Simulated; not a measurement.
# Calculated records

## MgTiS3 (model cell, started as cubic perovskite with Ti in the octahedra): the cell at rest

The structure is cubic, space group Pm-3m (No. 221). Conventional cell: a = 4.709 Å, b = 4.709 Å, c = 4.709 Å, α = 90.00°, β = 90.00°, γ = 90.00°. Mg has 12 S at 3.33 Å nearest. Nearest to Ti lie 6 S at 2.35 Å. Nearest to S lie 2 Ti at 2.35 Å. Farther neighbours and most contacts between anions are not listed.

| Property | Result |
| --- | --- |
| method | DFT PBE, scalar-relativistic, plane waves, PAW; PAW set soft_1 |
| program | unnamed code |
| settings of one run | cutoff 420 eV, 8×8×8 k-mesh, Methfessel-Paxton occupations, smearing width 0.2 eV, PAW set soft 1 |
| cost | 3 runs, 14 s in all on 4 threads of Arm Neoverse V1, shared host (the runs of this entry) |
| notes | The structure was built from a prototype and need not be the compound’s stable phase. The starting cell was built on a prototype and not taken from a measurement, so the phase need not exist. |
| space group after relaxation (within 0.01 Å) | Pm-3m |
| lattice constant a | 4.709 Å |
| lattice constant b | 4.709 Å |
| lattice constant c | 4.709 Å |
| volume per atom | 20.9 Å³ |

The forces vanish by symmetry and the pressure is 0.007 GPa, within the tolerances set. The cell now holds 20.88 Å³/atom. The relaxation keeps the symmetry of its start, so it says nothing on stability against lower symmetry.

[Hosts, paths, dates, database ids (printed as entryN), source tags and the programs' standing remarks are cut or masked in the printed files.]
